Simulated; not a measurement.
# Screened interactions in Rb2LiCoBr6 (double perovskite) (Fm-3m)

Wanted: the parameters of a Hubbard-Kanamori model for Rb2LiCoBr6 (double perovskite) (Fm-3m).

Main program and level: unnamed code; non-magnetic LDA, then constrained RPA, plane waves, PAW.

Most raw output is cut from this account.

The structure was built from a prototype and need not be the compound's stable phase.

## Step 1: The structure

The structure is cubic, space group Fm-3m (No. 225). Conventional cell: a = 10.002 Å, b = 10.002 Å, c = 10.002 Å, α = 90.00°, β = 90.00°, γ = 90.00°. Rb has 12 Br at 3.54 Å nearest. Nearest to Co lie 6 Br at 2.37 Å. Nearest to Li lie 6 Br at 2.63 Å. Nearest to Br lie 1 Co at 2.37 Å and 1 Li at 2.63 Å and 4 Rb at 3.54 Å. Farther neighbours and most contacts between anions are not listed.

The structure was relaxed with LDA. The structure type comes from a generator and need not be one that this composition takes. The structure was generated from a model, not taken from a measurement. The runs that relaxed it are not among those shown. The program's search for lower electronic states was switched off, so nothing shows that the state found is the lowest. The default PAW set here is soft_2. Its files were made with PBE.

## Step 2: LDA bands and orbital weights

This step: DFT, LDA, plane waves, PAW.

input.yaml

```yaml
crystal:
  lattice:
    - [5.00094514, 0.0, 5.00094514]
    - [5.00094514, 5.00094514, 0.0]
    - [0.0, 5.00094514, 5.00094514]
  atoms:
    - { symbol: Rb, position: [0.25, 0.25, 0.25] }
    - { symbol: Rb, position: [0.75, 0.75, 0.75] }
    - { symbol: Co, position: [0.0, 0.0, 0.0] }
    - { symbol: Li, position: [0.5, 0.5, 0.5] }
    - { symbol: Br, position: [0.2365966959, 0.2365966959, 0.7634033041] }
    - { symbol: Br, position: [0.7634033041, 0.7634033041, 0.2365966959] }
    - { symbol: Br, position: [0.2365966959, 0.7634033041, 0.2365966959] }
    - { symbol: Br, position: [0.7634033041, 0.2365966959, 0.7634033041] }
    - { symbol: Br, position: [0.7634033041, 0.2365966959, 0.2365966959] }
    - { symbol: Br, position: [0.2365966959, 0.7634033041, 0.7634033041] }
kpoints:
  mp_grid: { grid: [4, 4, 4] }
  band_path:
    path:
      - [[0.0, 0.0, 0.0], [0.5, 0.0, 0.5], [0.625, 0.25, 0.625]]
      - [[0.375, 0.375, 0.75], [0.0, 0.0, 0.0], [0.5, 0.5, 0.5], [0.5, 0.25, 0.75], [0.5, 0.0, 0.5]]
    npoints: 10
hamiltonian:
  xc: lda
scf:
  occupations: { method: gaussian, width: 0.08 }
  n_extra_bands: 19
  max_iter: 150
  lower_state_search: "off"
output:
  eigenvalues: true
  forces: true
  stress: true
  fatbands: true
  write_density: true
  write_potential: true
  elf: true
  volumetric_format: npy
```

Started as:

```console
$ dft run input.yaml --threads 8 --pin off --max-ram 14745MiB --backend cpu --events-out ev --progress --plain --runs-dir out
```

The job ended after 13 s (8 threads of Arm Neoverse N1, shared host; peak memory 1.1 GiB; 95 s of CPU time).

Numbers from this step:

```
pressure             : -0.01331 GPa
filled bands         : 40
gap                  : 0.4133 eV
valence top at       : X
conduction bottom at : X
least direct gap     : 0.4133 eV
```

The gap is direct, at (0.500, 0.000, 0.500).

The electronic bands at the labelled points (eV, zero at the Fermi level):

```csv
point,band 37,band 38,band 39,band 40,band 41,band 42,band 43,band 44
Γ,-0.59,-0.37,-0.37,-0.37,1.30,1.30,4.03,4.31
halfway,-0.64,-0.39,-0.33,-0.33,0.61,1.29,4.73,5.32
X,-0.67,-0.41,-0.22,-0.22,0.20,1.28,6.20,6.31
halfway,-0.61,-0.48,-0.23,-0.22,0.27,1.21,6.23,6.28
U,-0.65,-0.53,-0.26,-0.25,0.43,1.05,5.91,6.42
jump to K,-0.65,-0.53,-0.26,-0.25,0.43,1.05,5.91,6.42
halfway,-0.62,-0.45,-0.41,-0.41,0.87,1.01,4.73,5.36
Γ,-0.59,-0.37,-0.37,-0.37,1.30,1.30,4.03,4.31
halfway,-0.55,-0.52,-0.46,-0.46,1.03,1.03,4.51,5.03
L,-0.82,-0.53,-0.42,-0.42,0.85,0.85,5.09,5.78
halfway,-0.88,-0.42,-0.39,-0.29,0.66,0.89,5.49,6.18
W,-0.90,-0.37,-0.37,-0.22,0.52,0.92,6.15,6.76
halfway,-0.58,-0.51,-0.26,-0.22,0.33,1.14,6.22,6.37
X,-0.67,-0.41,-0.22,-0.22,0.20,1.28,6.20,6.31
```

Of the projections kept (Co 3d, Br 4p), the largest for each band there; the rest of the weight can lie on other orbitals:

```csv
point,band 37,band 38,band 39,band 40,band 41,band 42,band 43,band 44
Γ,Co 3d 0.82,Br 4p 1.00,Br 4p 1.00,Br 4p 1.00,Br 4p 0.51,Br 4p 0.51,Br 4p 0.02,-
X,Co 3d 0.86,Br 4p 1.00,Co 3d 0.72,Co 3d 0.72,Co 3d 0.62,Br 4p 0.51,Br 4p 0.07,Br 4p 0.02
U,Br 4p 0.98,Co 3d 0.78,Co 3d 0.71,Co 3d 0.72,Co 3d 0.56,Co 3d 0.48,Br 4p 0.07,Br 4p 0.07
K,Br 4p 0.98,Co 3d 0.78,Co 3d 0.71,Co 3d 0.72,Co 3d 0.56,Co 3d 0.48,Br 4p 0.07,Br 4p 0.07
Γ,Co 3d 0.82,Br 4p 1.00,Br 4p 1.00,Br 4p 1.00,Br 4p 0.51,Br 4p 0.51,Br 4p 0.02,-
L,Br 4p 1.00,Co 3d 0.81,Co 3d 0.77,Co 3d 0.77,Co 3d 0.48,Co 3d 0.48,Br 4p 0.08,Br 4p 0.06
```

Electrostatic potential energy in the ac plane of the conventional cell at fractional y = 0.000, with atoms of Co and Li and Br within 0.2 Å of it. With pseudopotentials it is smooth inside the atoms' cores, unlike the true potential.

Ten even steps from '_' (-72 eV) to '@' (10 eV), each cell a mean:
```
..--##%%##::____--%%@@@@%%**++##%%@@@@**..____==%%%%++::
++##%%@@%%**==++##@@@@@@@@%%%%%%@@@@@@%%**==++%%@@@@%%**
%%@@@@@@@@@@@@@@@@@@@@@@@@@@@@@@@@@@@@@@@@@@@@@@@@@@@@%%
**##@@@@@@@@@@@@@@@@@@@@@@@@%%@@@@@@@@@@@@@@@@@@@@@@%%**
__::##@@@@@@@@@@@@@@@@@@##==--**%%@@@@@@@@@@@@@@@@%%++..
__..**@@@@@@@@@@@@@@@@%%==____..**@@@@@@@@@@@@@@@@%%--__
__--##@@@@@@@@@@@@@@@@%%--____..**@@@@@@@@@@@@@@@@@@++..
**##@@@@@@@@@@@@@@@@@@@@**--::==%%@@@@@@@@@@@@@@@@@@%%##
@@@@@@@@@@@@@@@@@@@@@@@@@@%%%%%%@@@@@@@@@@@@@@@@@@@@@@@@
@@@@@@@@@@@@%%%%%%@@@@@@@@%%%%%%@@@@@@@@%%%%@@@@@@@@@@@@
##%%@@@@@@##--..--**@@@@**==--++%%@@%%==::::++%%@@@@%%##
==**%%@@%%++______==%%%%==....::**%%**..____::##@@@@##++
++##%%@@@@**..____==%%%%++::..--##%%##::____--%%@@@@%%**
%%%%@@@@@@%%**==++%%@@@@%%**++##%%@@%%**==++##@@@@@@@@%%
@@@@@@@@@@@@@@@@@@@@@@@@@@%%%%@@@@@@@@@@@@@@@@@@@@@@@@@@
%%@@@@@@@@@@@@@@@@@@@@@@%%****##@@@@@@@@@@@@@@@@@@@@@@@@
--**%%@@@@@@@@@@@@@@@@%%++..__::##@@@@@@@@@@@@@@@@@@##==
__..**@@@@@@@@@@@@@@@@%%--____..**@@@@@@@@@@@@@@@@%%==__
__..**@@@@@@@@@@@@@@@@@@++..__--##@@@@@@@@@@@@@@@@%%--__
::==%%@@@@@@@@@@@@@@@@@@%%##**##@@@@@@@@@@@@@@@@@@@@**--
%%%%@@@@@@@@@@@@@@@@@@@@@@@@@@@@@@@@@@@@@@@@@@@@@@@@@@%%
%%%%@@@@@@@@%%%%@@@@@@@@@@@@@@@@@@@@@@@@%%%%%%@@@@@@@@%%
--++%%@@%%==::::++%%@@@@%%####%%@@@@@@##--..--**@@@@**==
..::**%%**..____::##@@@@##++==**%%@@%%++______==%%%%==..
```
Columns run along a (10.0 Å; values clipped at the 3rd and 97th percentile), rows up along c (10.0 Å), edges of the conventional cell, whose origin can differ from the input's. Atoms in or near the plane, at fractional coordinates: Co at (0.00, 0.00), Co at (0.50, 0.50), Li at (0.00, 0.50), Li at (0.50, 0.00), Br at (0.24, 0.00), Br at (0.74, 0.50), Br at (0.26, 0.50), Br at (0.76, 0.00), Br at (0.00, 0.24), Br at (0.50, 0.74), Br at (0.00, 0.76), Br at (0.50, 0.26).

ELF in the ac plane of the conventional cell at fractional y = 0.000, with atoms of Co and Li and Br within 0.2 Å of it. It is the smooth field of the valence electrons, not physical close to the nuclei.

Ten even steps from '0' (0.14 × 1e-1) to '9' (9.64 × 1e-1), each cell a mean:
```
8414851278511784037841376227
2213688887400110026888874112
4321368874102332102688741134
8763124420146777520144311478
2686200001478768862000014883
0488410002798215984100027971
3697400002687104874000026884
8874101100378657851011003688
6531136652135776411366420246
1101478986312222114789852011
4103687567622443137756875103
9503772017723895148400585129
8403784137622784148512785117
1002688887411222136888874001
3210268874113443213688741023
7752014431147887631244201467
6886200001488326862000014787
1598410002797104884100027982
0487400002688436974000026871
5785101100368888741011003786
7641136642024665311366521357
2211478985201111014789863122
4313775687510341036875676224
9514840058512995037720177238
```
Columns run along a (10.0 Å), rows up along c (10.0 Å), edges of the conventional cell, whose origin can differ from the input's. Atoms in or near the plane, at fractional coordinates: Co at (0.00, 0.00), Co at (0.50, 0.50), Li at (0.00, 0.50), Li at (0.50, 0.00), Br at (0.24, 0.00), Br at (0.74, 0.50), Br at (0.26, 0.50), Br at (0.76, 0.00), Br at (0.00, 0.24), Br at (0.50, 0.74), Br at (0.00, 0.76), Br at (0.50, 0.26).

## Step 3: Constrained RPA: Co eg, bands c1 to c2, 2×2×2 mesh, medium accuracy

Constrained RPA screens the interaction with every transition except those inside the target bands, which a later many-body model would treat itself.

This step: constrained RPA on LDA, plane waves, PAW.

input.yaml, the sections that differ from step 2:

```yaml
kpoints:
  mp_grid: { grid: [4, 4, 4] }
output:
  crpa:
    kmesh: [2, 2, 2]
    target_bands: [c1, c2]
    projections: [{ species: Co, l: d, shell: 3, orbitals: [dz2, dx2-y2] }]
  local_orbitals:
    kmesh: [4, 4, 4]
    orbitals: [{ species: Co, l: d, shell: 3, orbitals: [dz2, dx2-y2] }]
    window: { bands: [c1, c2] }
    seedname: lo
# crystal, hamiltonian, scf: as in step 2
```

Wall time 26 s (8 threads); peak memory 1.4 GiB.

This step gave:

```yaml
u: 1.890 eV
u_prime_inter_orbital: 1.293 eV
j: 0.2983 eV
bare_v: 12.10 eV
bare_j: 0.5094 eV
stated_bound_on_u: 0.003534 eV
u_over_bare_v: 0.1562
electrons_in_the_window: 0
head_of_the_constrained_inverse_dielectric_matrix: 0.1839
least_eigenvalue_of_the_projection_s_overlap: 0.4639
target_functions: 2
bands_in_the_sums: 84
r_m_s_miss_of_the_model_bands: 0.002552 eV
width_of_the_target_bands: 1.106 eV
weight_of_the_projected_orbitals_in_the_window: 0.5040
```

On the Co eg shell, screening brings the on-site interaction from 12.1 eV down to U = 1.89 eV.

Kanamori averages over each shell's functions. Crpa shells, by row:

```csv
site,element,shell,orbitals,U (eV),U' (eV),J (eV),bare V (eV),bare V' (eV),bare J (eV),bound on U (eV)
3,Co,3D,2,1.89,1.293,0.2983,12.1,11.08,0.5094,0.003534
```

Density-density elements U_iijj, eV. U matrix, by row:

```csv
orbital,Co3 dz2,Co3 dx2-y2
Co3 dz2,1.89,1.293
Co3 dx2-y2,1.293,1.89
```

Exchange elements U_ijji, eV. J matrix, by row:

```csv
orbital,Co3 dz2,Co3 dx2-y2
Co3 dz2,-,0.298
Co3 dx2-y2,0.298,-
```

Projected local orbitals of the target window. The electronic bands at the labelled points (eV, zero at the Fermi level; # counts the bands kept):

```csv
point,#1,#2
Γ,1.30,1.30
halfway,0.61,1.29
X,0.20,1.28
halfway,0.26,1.21
U,0.43,1.04
jump to K,0.43,1.04
halfway,0.87,1.01
Γ,1.30,1.30
halfway,1.03,1.03
L,0.85,0.85
halfway,0.66,0.90
W,0.52,0.92
halfway,0.33,1.14
X,0.20,1.28
```

The same for Kohn-Sham, solved directly:

```csv
point,#1,#2
Γ,1.30,1.30
X,0.20,1.28
U,0.43,1.05
K,0.43,1.05
Γ,1.30,1.30
L,0.85,0.85
W,0.52,0.92
X,0.20,1.28
```

Onsite levels, by row:

```csv
orbital,level less Fermi level (eV)
Co3 dz2,0.8411
Co3 dx2-y2,0.8411
```

Largest distinct elements between sites. Hoppings, by row:

```csv
from,to,cell,distance (Å),t (eV)
Co3 dx2-y2,Co3 dx2-y2,0 -1 0,7.072,0.0988
Co3 dz2,Co3 dz2,0 -1 1,7.072,0.0652
Co3 dz2,Co3 dx2-y2,0 -1 1,7.072,-0.0583
Co3 dz2,Co3 dz2,0 -1 0,7.072,-0.0358
Co3 dz2,Co3 dz2,1 -1 1,10,0.011
Co3 dz2,Co3 dx2-y2,1 -1 -1,10,0.0073
Co3 dx2-y2,Co3 dx2-y2,2 0 -2,14.14,0.0068
Co3 dx2-y2,Co3 dx2-y2,-1 1 -1,10,-0.0058
Co3 dz2,Co3 dz2,-2 0 0,14.14,0.0045
Co3 dz2,Co3 dz2,0 -2 0,14.14,-0.0025
Co3 dx2-y2,Co3 dx2-y2,0 -1 1,7.072,-0.0021
Co3 dx2-y2,Co3 dx2-y2,1 0 1,12.25,0.0017
```

## Step 4: Constrained RPA: Co t2g + anion p, bands v21 to v1, 2×2×2 mesh, medium accuracy

Edit input.yaml of step 3 so:

```diff
@@ -28,8 +28,12 @@
     kmesh: [2, 2, 2]
-    target_bands: [c1, c2]
-    projections: [{ species: Co, l: d, shell: 3, orbitals: [dz2, dx2-y2] }]
+    target_bands: [v21, v1]
+    projections:
+      - { species: Co, l: d, shell: 3, orbitals: [dxz, dyz, dxy] }
+      - { species: Br, l: p, shell: 4 }
   local_orbitals:
     kmesh: [4, 4, 4]
-    orbitals: [{ species: Co, l: d, shell: 3, orbitals: [dz2, dx2-y2] }]
-    window: { bands: [c1, c2] }
+    orbitals:
+      - { species: Co, l: d, shell: 3, orbitals: [dxz, dyz, dxy] }
+      - { species: Br, l: p, shell: 4 }
+    window: { bands: [v21, v1] }
     seedname: lo
```

Run time: 3 min. Hardware: 8 threads; peak memory 2.5 GiB; 23 min of CPU time.

Numbers from this step:

```
U                                                 : 3.632 eV
U prime (inter-orbital)                           : 2.329 eV
J                                                 : 0.6166 eV
bare V                                            : 23.50 eV
bare J                                            : 0.8640 eV
stated bound on U                                 : 0.004827 eV
U over bare V                                     : 0.1545
electrons in the window                           : 42
head of the constrained inverse dielectric matrix : 0.1839
least eigenvalue of the projection's overlap      : 0.4834
target functions                                  : 21
bands in the sums                                 : 80
r.m.s. miss of the model bands                    : 0.001231 eV
width of the target bands                         : 5.637 eV
weight of the projected orbitals in the window    : 0.9592
```

On the Co t2g shell, screening brings the on-site interaction from 23.5 eV down to U = 3.63 eV.

Kanamori averages over each shell's functions. Crpa shells, by row:

```csv
site,element,shell,orbitals,U (eV),U' (eV),J (eV),bare V (eV),bare V' (eV),bare J (eV),bound on U (eV)
3,Co,3D,3,3.632,2.329,0.6166,23.5,21.77,0.864,0.004827
5,Br,4P,3,3.632,2.731,0.379,11.78,10.27,0.6024,0.004367
6,Br,4P,3,3.632,2.731,0.379,11.78,10.27,0.6024,0.004367
7,Br,4P,3,3.632,2.731,0.379,11.78,10.27,0.6024,0.004367
8,Br,4P,3,3.632,2.731,0.379,11.78,10.27,0.6024,0.004367
9,Br,4P,3,3.632,2.731,0.379,11.78,10.27,0.6024,0.004367
10,Br,4P,3,3.632,2.731,0.379,11.78,10.27,0.6024,0.004367
```

Projected local orbitals of the target window. Electronic bands along the path, in eV, zero at the Fermi level; # counts the bands kept:

```csv
point,#18,#19,#20,#21
Γ,-0.59,-0.37,-0.37,-0.37
halfway,-0.64,-0.39,-0.33,-0.33
X,-0.67,-0.41,-0.22,-0.22
halfway,-0.61,-0.48,-0.23,-0.22
U,-0.65,-0.53,-0.26,-0.25
jump to K,-0.65,-0.53,-0.26,-0.25
halfway,-0.62,-0.45,-0.42,-0.42
Γ,-0.59,-0.37,-0.37,-0.37
halfway,-0.55,-0.52,-0.46,-0.46
L,-0.82,-0.53,-0.42,-0.42
halfway,-0.88,-0.42,-0.39,-0.29
W,-0.90,-0.37,-0.37,-0.22
halfway,-0.59,-0.52,-0.25,-0.22
X,-0.67,-0.41,-0.22,-0.22
```

The same for Kohn-Sham, solved directly:

```csv
point,#18,#19,#20,#21
Γ,-0.59,-0.37,-0.37,-0.37
X,-0.67,-0.41,-0.22,-0.22
U,-0.65,-0.53,-0.26,-0.25
K,-0.65,-0.53,-0.26,-0.25
Γ,-0.59,-0.37,-0.37,-0.37
L,-0.82,-0.53,-0.42,-0.42
W,-0.90,-0.37,-0.37,-0.22
X,-0.67,-0.41,-0.22,-0.22
```

Onsite levels, by row:

```csv
orbital,level less Fermi level (eV)
Co3 dxz,-1.052
Co3 dyz,-1.052
Co3 dxy,-1.052
Br5 pz,-1.978
Br5 px,-3.616
Br5 py,-1.978
Br6 pz,-1.978
Br6 px,-3.616
Br6 py,-1.978
Br7 pz,-3.616
Br7 px,-1.978
Br7 py,-1.978
Br8 pz,-3.616
Br8 px,-1.978
Br8 py,-1.978
Br9 pz,-1.978
Br9 px,-1.978
Br9 py,-3.616
Br10 pz,-1.978
Br10 px,-1.978
Br10 py,-3.616
```

Largest distinct elements between sites. Hoppings, by row:

```csv
from,to,cell,distance (Å),t (eV)
Co3 dyz,Br7 py,0 -1 0,2.366,-0.5995
Br5 px,Br6 px,-1 -1 1,4.733,0.5488
Br5 pz,Br7 px,0 -1 1,3.347,-0.4522
Br5 px,Br9 px,-1 0 1,3.347,0.3422
Br5 pz,Br8 px,0 0 0,3.726,0.2751
Br5 px,Br8 pz,-1 0 0,3.347,0.2374
Br10 py,Br8 pz,0 0 0,3.726,-0.2127
Br8 pz,Br6 pz,0 0 0,3.726,0.1804
Br6 py,Br7 py,1 0 0,3.347,-0.1002
Br9 px,Br8 px,0 0 0,3.726,-0.0607
Br7 py,Br10 py,1 -1 -1,7.824,0.0421
Br7 py,Br8 py,-1 1 -1,4.733,-0.0418
```

[end of part 1 of 2]

[Paths, hosts, dates, memory and timing lines, banners, echoed tables and standing remarks are left out of the program output.]

[Logs are printed without paths, hosts, clocks, repeated set-up lines and the standing remarks that a program may print on its own settings, such as how far it seeks lower states.]

[Runs of the session that timed out or met a known fault of the program may be left out.]

[Hosts, paths, dates, database ids (printed as entryN), source tags and the programs' standing remarks are cut or masked in the printed files.]
